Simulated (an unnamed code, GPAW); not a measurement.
**propane-1,3-diamine between two Pd chains: relaxation, then transmission at several levels**

Wanted: T(E) of propane-1,3-diamine between two Pd chains at a relaxed geometry in two programs, beside the unrelaxed structure.

Main program and level: GPAW 26.7.0 and the unnamed code; unnamed-code plane waves; relaxation of the junction with the lead ends held, in the first sound run; inputs show where later runs differ.

Most raw output is cut from this account.

### 1. The starting structure

The cell holds 31 atoms: 16 Pd, 10 H, 2 N and 3 C. Its edges and angles: a = 9.980 Å, b = 9.000 Å, c = 45.945 Å, α = 90.0°, β = 90.0°, γ = 90.0°. Regions: left lead, 8 atoms (8 Pd); channel, 15 atoms (10 H, 2 N and 3 C); right lead, 8 atoms (8 Pd). Vacuum lies along a and b. The structure is stacked along c, and the current runs across the ab planes.

### 2. Relaxation

Transmission follows bond lengths closely, so the atoms between the held lead ends are relaxed first, from a slightly shaken start that lets symmetry break.

Contents of input.yaml:

```yaml
crystal:
  lattice:
    - [9.9799215325, 0.0, 0.0]
    - [0.0, 9.0, 0.0]
    - [0.0, 0.0, 45.9452029616]
  atoms:
    - { symbol: Pd, position: [0.5, 0.5, 0.0272063223] }
    - { symbol: Pd, position: [0.5, 0.5, 0.0816189669] }
    - { symbol: Pd, position: [0.5, 0.5, 0.1360316115] }
    - { symbol: Pd, position: [0.5, 0.5, 0.1904442561] }
    - { symbol: Pd, position: [0.5, 0.5, 0.2448569007] }
    - { symbol: Pd, position: [0.5, 0.5, 0.2992695453] }
    - { symbol: Pd, position: [0.4988117102, 0.5008797163, 0.3540786154] }
    - { symbol: Pd, position: [0.497077653, 0.5025588808, 0.4082613752] }
    - { symbol: H, position: [0.3368323744, 0.4104431318, 0.447046898] }
    - { symbol: H, position: [0.3316593979, 0.5963838564, 0.4470733225] }
    - { symbol: "N", position: [0.3941559043, 0.5022000374, 0.4466044506] }
    - { symbol: H, position: [0.5377643405, 0.4039547962, 0.4719501249] }
    - { symbol: H, position: [0.5422602774, 0.5960205462, 0.4720528913] }
    - { symbol: C, position: [0.4781817641, 0.5003218851, 0.4715924691] }
    - { symbol: H, position: [0.3248464441, 0.3974006612, 0.4991702311] }
    - { symbol: H, position: [0.3246109081, 0.6009657729, 0.5004119134] }
    - { symbol: C, position: [0.3891779563, 0.4976311136, 0.4994597374] }
    - { symbol: C, position: [0.4783952372, 0.5031215508, 0.5274012612] }
    - { symbol: H, position: [0.5450944673, 0.5990796765, 0.5286497449] }
    - { symbol: H, position: [0.5369799081, 0.3948671031, 0.5275380729] }
    - { symbol: "N", position: [0.3978728455, 0.4986311264, 0.5539639771] }
    - { symbol: H, position: [0.3309507295, 0.5862658439, 0.553243883] }
    - { symbol: H, position: [0.3370075481, 0.4118565646, 0.5532461195] }
    - { symbol: Pd, position: [0.5005444513, 0.4978414305, 0.5919182636] }
    - { symbol: Pd, position: [0.4966503853, 0.4998448188, 0.6458373983] }
    - { symbol: Pd, position: [0.5, 0.5, 0.7007304547] }
    - { symbol: Pd, position: [0.5, 0.5, 0.7551430993] }
    - { symbol: Pd, position: [0.5, 0.5, 0.8095557439] }
    - { symbol: Pd, position: [0.5, 0.5, 0.8639683885] }
    - { symbol: Pd, position: [0.5, 0.5, 0.9183810331] }
    - { symbol: Pd, position: [0.5, 0.5, 0.9727936777] }
kpoints:
  mp_grid: { grid: [1, 1, 2] }
hamiltonian:
  xc: pbe
scf:
  occupations: { method: fermi_dirac, width: 0.1 }
relax:
  f_tol: 0.03
  max_steps: 80
  constraints: [{ sites: [0, 1, 2, 3, 4, 5, 25, 26, 27, 28, 29, 30] }]
```

Started as:

```bash
> dft run input.yaml --threads 4 --pin off --max-ram 8192MiB --backend cpu --events-out ev --progress --plain --runs-dir out
```

Elapsed: 7.9 min, on 4 threads of Arm Neoverse N1, shared host; peak memory 6.6 GiB.

Relaxation path:

| step | energy less that of the first step (eV) | largest force component (eV/Å) |
| --- | --- | --- |
| 1 | 0.0000 | 2.1823 |
| 2 | -0.5000 | 1.1994 |
| 3 | -0.6540 | 0.1886 |
| 4 | -0.7070 | 0.1712 |
| 5 | -0.7571 | 0.0723 |
| 6 | -0.7916 | 0.0748 |
| 7 | -0.7998 | 0.3314 |
| 8 | -0.8118 | 0.0206 |
| 9 | -0.8118 | 0.0209 |

The atoms that moved most (Å):

| atom | dx | dy | dz | length |
| --- | --- | --- | --- | --- |
| Pd7 | -1.053 | -0.007 | -0.274 | 1.089 |
| Pd25 | -1.035 | 0.012 | 0.280 | 1.072 |
| Pd24 | -0.181 | 0.007 | 0.391 | 0.431 |
| Pd8 | -0.151 | -0.022 | -0.395 | 0.423 |
| H22 | 0.130 | 0.040 | 0.114 | 0.178 |
| H10 | 0.119 | -0.041 | -0.120 | 0.174 |
| H20 | 0.138 | 0.045 | 0.065 | 0.159 |
| H12 | 0.130 | -0.028 | -0.041 | 0.140 |

The relaxed structure:

```cif
data_structure
_symmetry_space_group_name_H-M 'P 1'
_symmetry_Int_Tables_number 1
_cell_length_a 9.9799
_cell_length_b 9.0000
_cell_length_c 45.9452
_cell_angle_alpha 90.000
_cell_angle_beta 90.000
_cell_angle_gamma 90.000
_cell_volume 4126.77
loop_
_atom_site_label
_atom_site_type_symbol
_atom_site_fract_x
_atom_site_fract_y
_atom_site_fract_z
_atom_site_occupancy
Pd1 Pd 0.50000 0.50000 0.02721 1
Pd2 Pd 0.50000 0.50000 0.08162 1
Pd3 Pd 0.50000 0.50000 0.13603 1
Pd4 Pd 0.50000 0.50000 0.19044 1
Pd5 Pd 0.50000 0.50000 0.24486 1
Pd6 Pd 0.50000 0.50000 0.29927 1
Pd7 Pd 0.39326 0.50013 0.34811 1
Pd8 Pd 0.48197 0.50007 0.39967 1
H9 H 0.34226 0.41009 0.44438 1
H10 H 0.34363 0.59184 0.44446 1
N11 N 0.40457 0.50039 0.44461 1
H12 H 0.55082 0.40082 0.47105 1
H13 H 0.55220 0.59672 0.47115 1
C14 C 0.48599 0.49932 0.47181 1
H15 H 0.33520 0.40203 0.50002 1
H16 H 0.33665 0.59853 0.50012 1
C17 C 0.40205 0.49969 0.50006 1
C18 C 0.48615 0.49856 0.52829 1
H19 H 0.55254 0.59579 0.52902 1
H20 H 0.55080 0.39988 0.52896 1
N21 N 0.40486 0.49926 0.55551 1
H22 H 0.34397 0.59074 0.55573 1
H23 H 0.34250 0.40900 0.55570 1
Pd24 Pd 0.48237 0.49857 0.60043 1
Pd25 Pd 0.39296 0.50118 0.65193 1
Pd26 Pd 0.50000 0.50000 0.70073 1
Pd27 Pd 0.50000 0.50000 0.75514 1
Pd28 Pd 0.50000 0.50000 0.80956 1
Pd29 Pd 0.50000 0.50000 0.86397 1
Pd30 Pd 0.50000 0.50000 0.91838 1
Pd31 Pd 0.50000 0.50000 0.97279 1
```

This step gave:

```yaml
free_energy: -113208.9621 eV
smearing_term_ts: 1.659 eV
symmetry_operations: 1
```

The relaxation lowered the energy of the cell by 0.812 eV.

### 3. Plane-wave reference (PBE)

A plane-wave run comes first: its basis does not favour the atoms, so it serves as the reference for the orbital bases.

This step: unnamed-code plane waves; Landauer transmission by layers, zero bias (unnamed code).

Contents of input.yaml:

```yaml
crystal:
  lattice:
    - [9.9799215325, 0.0, 0.0]
    - [0.0, 9.0, 0.0]
    - [0.0, 0.0, 45.9452029616]
  atoms:
    - { symbol: Pd, position: [0.5, 0.5, 0.0272063223] }
    - { symbol: Pd, position: [0.5, 0.5, 0.0816189669] }
    - { symbol: Pd, position: [0.5, 0.5, 0.1360316115] }
    - { symbol: Pd, position: [0.5, 0.5, 0.1904442561] }
    - { symbol: Pd, position: [0.5, 0.5, 0.2448569007] }
    - { symbol: Pd, position: [0.5, 0.5, 0.2992695453] }
    - { symbol: Pd, position: [0.3932617888, 0.5001287287, 0.3481055716] }
    - { symbol: Pd, position: [0.4819652016, 0.5000714004, 0.3996709997] }
    - { symbol: H, position: [0.3422637511, 0.4100929528, 0.4443817243] }
    - { symbol: H, position: [0.3436283877, 0.5918357789, 0.4444641155] }
    - { symbol: "N", position: [0.4045716097, 0.5003919598, 0.4446087094] }
    - { symbol: H, position: [0.5508232092, 0.4008165848, 0.4710477843] }
    - { symbol: H, position: [0.5521971072, 0.5967203685, 0.4711500677] }
    - { symbol: C, position: [0.4859911671, 0.4993226604, 0.4718141113] }
    - { symbol: H, position: [0.3352039563, 0.4020336444, 0.5000216399] }
    - { symbol: H, position: [0.3366471499, 0.5985314809, 0.5001229497] }
    - { symbol: C, position: [0.4020510092, 0.4996854375, 0.5000625406] }
    - { symbol: C, position: [0.486145982, 0.4985562495, 0.5282897209] }
    - { symbol: H, position: [0.5525391223, 0.5957862115, 0.529017483] }
    - { symbol: H, position: [0.5507977157, 0.3998808349, 0.5289621337] }
    - { symbol: "N", position: [0.4048589041, 0.4992582577, 0.5555128472] }
    - { symbol: H, position: [0.3439735572, 0.590742697, 0.5557270326] }
    - { symbol: H, position: [0.3424983131, 0.4090027396, 0.5557009425] }
    - { symbol: Pd, position: [0.4823673766, 0.4985739196, 0.6004339027] }
    - { symbol: Pd, position: [0.3929563624, 0.501176546, 0.65193333] }
    - { symbol: Pd, position: [0.5, 0.5, 0.7007304547] }
    - { symbol: Pd, position: [0.5, 0.5, 0.7551430993] }
    - { symbol: Pd, position: [0.5, 0.5, 0.8095557439] }
    - { symbol: Pd, position: [0.5, 0.5, 0.8639683885] }
    - { symbol: Pd, position: [0.5, 0.5, 0.9183810331] }
    - { symbol: Pd, position: [0.5, 0.5, 0.9727936777] }
kpoints:
  mp_grid: { grid: [1, 1, 2] }
hamiltonian:
  xc: pbe
scf:
  occupations: { method: fermi_dirac, width: 0.1 }
output:
  transmission:
    leads: [[0, 1]]
    e_range: [-2, 2]
    de: 0.025
    kmesh: [1, 1]
    reduced_basis: true
  write_potential: true
  write_density: true
  volumetric_format: npy
```

Run time: 7.2 min. Hardware: 4 threads; peak memory 7 GiB.

This step gave:

| Property | Result |
| --- | --- |
| free energy | -113208.9622 eV |
| lead level | 0 eV from the Fermi level |
| transmission at the Fermi level (one spin) | 0.01819 |
| open channels of the lead at the Fermi level (one spin) | 4 |
| step of the potential along the lead | 2.2 meV |
| offset of the lead | 0 Å |
| filling of the lead less its bulk value, in size | 11.1 meV |
| conductance | 0.01862 G₀ |

One spin. Table of transmission, zone mean by energy, zero at the Fermi level:

| energy (eV) | transmission, zone mean |
| --- | --- |
| -2.000 | 0.00202 |
| -1.800 | 0.00273 |
| -1.600 | 0.00568 |
| -1.400 | 0.0197 |
| -1.200 | 0.115 |
| -1.000 | 0.0141 |
| -0.800 | 0.0167 |
| -0.600 | 0.0436 |
| -0.525 | 0.0590 |
| -0.400 | 0.0333 |
| -0.325 | 0.0613 |
| -0.200 | 0.0213 |
| 0.000 | 0.0182 |
| 0.150 | 0.0305 |
| 0.200 | 0.0237 |
| 0.400 | 0.0141 |
| 0.600 | 0.0106 |
| 0.800 | 0.00895 |
| 1.000 | 0.00800 |
| 1.200 | 0.00757 |
| 1.400 | 0.00783 |
| 1.600 | 0.00960 |
| 1.800 | 0.0171 |
| 2.000 | 0.0724 |

One spin. Open channels, zone mean against energy, zero at the Fermi level:

| energy (eV) | open channels, zone mean |
| --- | --- |
| -2.000 | 3 |
| -1.900 | 3 |
| -1.800 | 3 |
| -1.700 | 3 |
| -1.600 | 3 |
| -1.500 | 3 |
| -1.400 | 3 |
| -1.300 | 3 |
| -1.200 | 3 |
| -1.100 | 5 |
| -1.000 | 5 |
| -0.900 | 5 |
| -0.800 | 5 |
| -0.700 | 5 |
| -0.600 | 5 |
| -0.500 | 4 |
| -0.400 | 4 |
| -0.300 | 4 |
| -0.200 | 4 |
| -0.100 | 4 |
| 0.000 | 4 |
| 0.100 | 4 |
| 0.200 | 1 |
| 0.300 | 1 |
| 0.400 | 1 |
| 0.500 | 1 |
| 0.600 | 1 |
| 0.700 | 1 |
| 0.800 | 1 |
| 0.900 | 1 |
| 1.000 | 1 |
| 1.100 | 1 |
| 1.200 | 1 |
| 1.300 | 1 |
| 1.400 | 1 |
| 1.500 | 1 |
| 1.600 | 1 |
| 1.700 | 1 |
| 1.800 | 1 |
| 1.900 | 1 |
| 2.000 | 1 |

Crystal 0, spin -, k parallel (0, 0); distinct values, listed up to 1.5 1/Å. Im kz of the slowest decaying states against energy, zero at the Fermi level:

| energy (eV) | decay 1 (Å⁻¹) | decay 2 (Å⁻¹) | decay 3 (Å⁻¹) | decay 4 (Å⁻¹) |
| --- | --- | --- | --- | --- |
| -2.0000 | 0.728 | 0.817 | 0.818 | 1.33 |
| -1.7500 | 0.665 | 0.700 | 0.701 | 1.31 |
| -1.5000 | 0.539 | 0.539 | 0.595 | 1.28 |
| -1.2500 | 0.233 | 0.234 | 0.515 | 1.26 |
| -1.0000 | 0.418 | 1.23 | 1.26 | 1.26 |
| -0.7500 | 0.290 | 1.21 | 1.23 | 1.23 |
| -0.5000 | 0.274 | 0.274 | 1.18 | 1.21 |
| -0.2500 | 0.522 | 0.522 | 1.16 | 1.18 |
| 0.0000 | 0.658 | 0.658 | 1.13 | 1.15 |
| 0.2500 | 0.117 | 0.118 | 0.142 | 0.753 |
| 0.5000 | 0.205 | 0.205 | 0.266 | 0.826 |
| 0.7500 | 0.255 | 0.255 | 0.347 | 0.884 |
| 1.0000 | 0.288 | 0.289 | 0.411 | 0.933 |
| 1.2500 | 0.310 | 0.311 | 0.464 | 0.974 |
| 1.5000 | 0.323 | 0.324 | 0.509 | 0.957 |
| 1.7500 | 0.328 | 0.329 | 0.547 | 0.921 |
| 2.0000 | 0.325 | 0.327 | 0.581 | 0.884 |

Crystal 0, spin -, k parallel (0, 0). Re kz of states that move upwards against energy, zero at the Fermi level:

| energy (eV) | channel 1 (Å⁻¹) | channel 2 (Å⁻¹) | channel 3 (Å⁻¹) | channel 4 (Å⁻¹) | channel 5 (Å⁻¹) |
| --- | --- | --- | --- | --- | --- |
| -2.0000 | -0.781 | -0.780 | 0.603 | - | - |
| -1.7500 | -0.694 | -0.694 | 0.646 | - | - |
| -1.5000 | -0.616 | -0.615 | 0.689 | - | - |
| -1.2500 | -0.542 | -0.541 | 0.735 | - | - |
| -1.0000 | -0.470 | -0.470 | 0.492 | 0.493 | 0.783 |
| -0.7500 | -0.399 | -0.398 | 0.825 | 0.825 | 0.837 |
| -0.5000 | -0.325 | -0.324 | 0.0770 | 0.898 | - |
| -0.2500 | -0.244 | -0.243 | 0.308 | 0.974 | - |
| 0.0000 | -0.141 | -0.140 | 0.425 | 1.08 | - |
| 0.2500 | 0.513 | - | - | - | - |
| 0.5000 | 0.584 | - | - | - | - |
| 0.7500 | 0.644 | - | - | - | - |
| 1.0000 | 0.695 | - | - | - | - |
| 1.2500 | 0.740 | - | - | - | - |
| 1.5000 | 0.781 | - | - | - | - |
| 1.7500 | 0.818 | - | - | - | - |
| 2.0000 | 0.852 | - | - | - | - |

The electrostatic potential energy of an electron (with the applied field's), less the Fermi level, planar mean oscillates, so the rows of the table below give means over windows of 1 Å about each position, cut where the curve ends. Its first 14 maxima inside the range that stand out by 2 % of the span (Å: eV): 2.4: 5.06, 5.0: 5.05, 7.5: 5.05, 10.1: 5.01, 12.5: 4.96, 14.8: 4.71, 17.1: 4.43, 19.4: 3.61, 21.0: 2.50, 22.3: 2.46, 23.7: 2.46, 25.0: 2.51, 26.6: 3.61, 28.9: 4.43. Its first 14 minima: 1.3: 3.60, 3.7: 3.59, 6.3: 3.59, 8.8: 3.57, 11.2: 3.51, 13.8: 3.45, 16.1: 3.27, 18.4: 2.72, 20.5: 1.86, 21.7: 1.50, 23.0: 1.46, 24.3: 1.51, 25.6: 1.86, 27.6: 2.72.

Electrostatic potential energy of an electron (with the applied field's), less the Fermi level, planar mean against z; means over each step:

z (Å), electrostatic potential energy of an electron (with the applied field's), less the Fermi level, planar mean (eV) and a bar from the least value:
```
        0       4.93 ##############################
        1       3.94 ####################
        2       4.56 ##########################
        3       4.56 ##########################
        4       3.93 ####################
        5       4.92 ##############################
        6       3.92 ####################
        7       4.55 ##########################
        8       4.55 ##########################
        9       3.90 ####################
       10       4.88 ##############################
       11       3.85 ###################
       12       4.46 #########################
       13       4.45 #########################
       14       3.76 ###################
       15       4.49 ##########################
       16       3.48 ################
       17       4.25 #######################
       18       3.28 ##############
       19       3.24 #############
       20       2.77 #########
       21       2.21 ###
       22       2.03 #
       23       1.88 
       24       2.00 #
       25       2.21 ###
       26       2.86 ##########
       27       3.20 #############
       28       3.36 ###############
       29       4.22 #######################
       30       3.50 ################
       31       4.50 ##########################
       32       3.73 ##################
       33       4.51 ##########################
       34       4.39 #########################
       35       3.91 ####################
       36       4.87 #############################
       37       3.86 ####################
       38       4.62 ###########################
       39       4.48 ##########################
       40       3.97 #####################
       41       4.92 ##############################
       42       3.88 ####################
       43       4.63 ###########################
       44       4.49 ##########################
       45       3.98 #####################
```

The valence density, planar mean oscillates, so the rows of the table below give means over windows of 1 Å about each position, cut where the curve ends. Its first 14 maxima inside the range that stand out by 2 % of the span (Å: e/Å³): 1.3: 0.190, 3.7: 0.191, 6.3: 0.188, 8.8: 0.191, 11.2: 0.189, 13.8: 0.191, 15.9: 0.190, 18.4: 0.191, 20.4: 0.0763, 21.7: 0.0634, 23.0: 0.0632, 24.3: 0.0633, 25.6: 0.0764, 27.6: 0.191. Its first 14 minima: 2.4: 0.0136, 5.0: 0.0134, 7.5: 0.0135, 10.1: 0.0135, 12.5: 0.0134, 14.9: 0.0190, 17.2: 0.0154, 19.5: 0.0166, 21.1: 0.0429, 22.3: 0.0404, 23.7: 0.0404, 24.8: 0.0429, 26.4: 0.0166, 28.7: 0.0155.

The valence density, planar mean by z; means over each step:

z (Å), valence density, planar mean (e/Å³) and a bar from the least value:
```
        0      0.020 
        1      0.134 ##########################
        2      0.056 ########
        3      0.056 ########
        4      0.134 ##########################
        5      0.020 
        6      0.134 ##########################
        7      0.056 ########
        8      0.056 ########
        9      0.135 ##########################
       10      0.020 
       11      0.134 ##########################
       12      0.056 ########
       13      0.056 ########
       14      0.136 ##########################
       15      0.034 ###
       16      0.152 ##############################
       17      0.030 ##
       18      0.120 #######################
       19      0.075 ############
       20      0.046 ######
       21      0.054 ########
       22      0.051 #######
       23      0.054 ########
       24      0.052 #######
       25      0.055 ########
       26      0.043 #####
       27      0.083 ##############
       28      0.112 #####################
       29      0.035 ###
       30      0.150 ##############################
       31      0.033 ###
       32      0.141 ###########################
       33      0.049 #######
       34      0.064 ##########
       35      0.127 ########################
       36      0.021 
       37      0.140 ###########################
       38      0.049 #######
       39      0.064 ##########
       40      0.128 ########################
       41      0.020 
       42      0.141 ###########################
       43      0.048 ######
       44      0.064 ##########
       45      0.128 ########################
```

T at the Fermi level is 0.0182 of 4 open channels a spin.

(Continued in part 2 of 3.)

[Logs are printed without paths, hosts, clocks, repeated set-up lines and the standing remarks that a program may print on its own settings, such as how far it seeks lower states.]

[Hosts, paths, dates, database ids (printed as entryN), source tags and the programs' standing remarks are cut or masked in the printed files.]
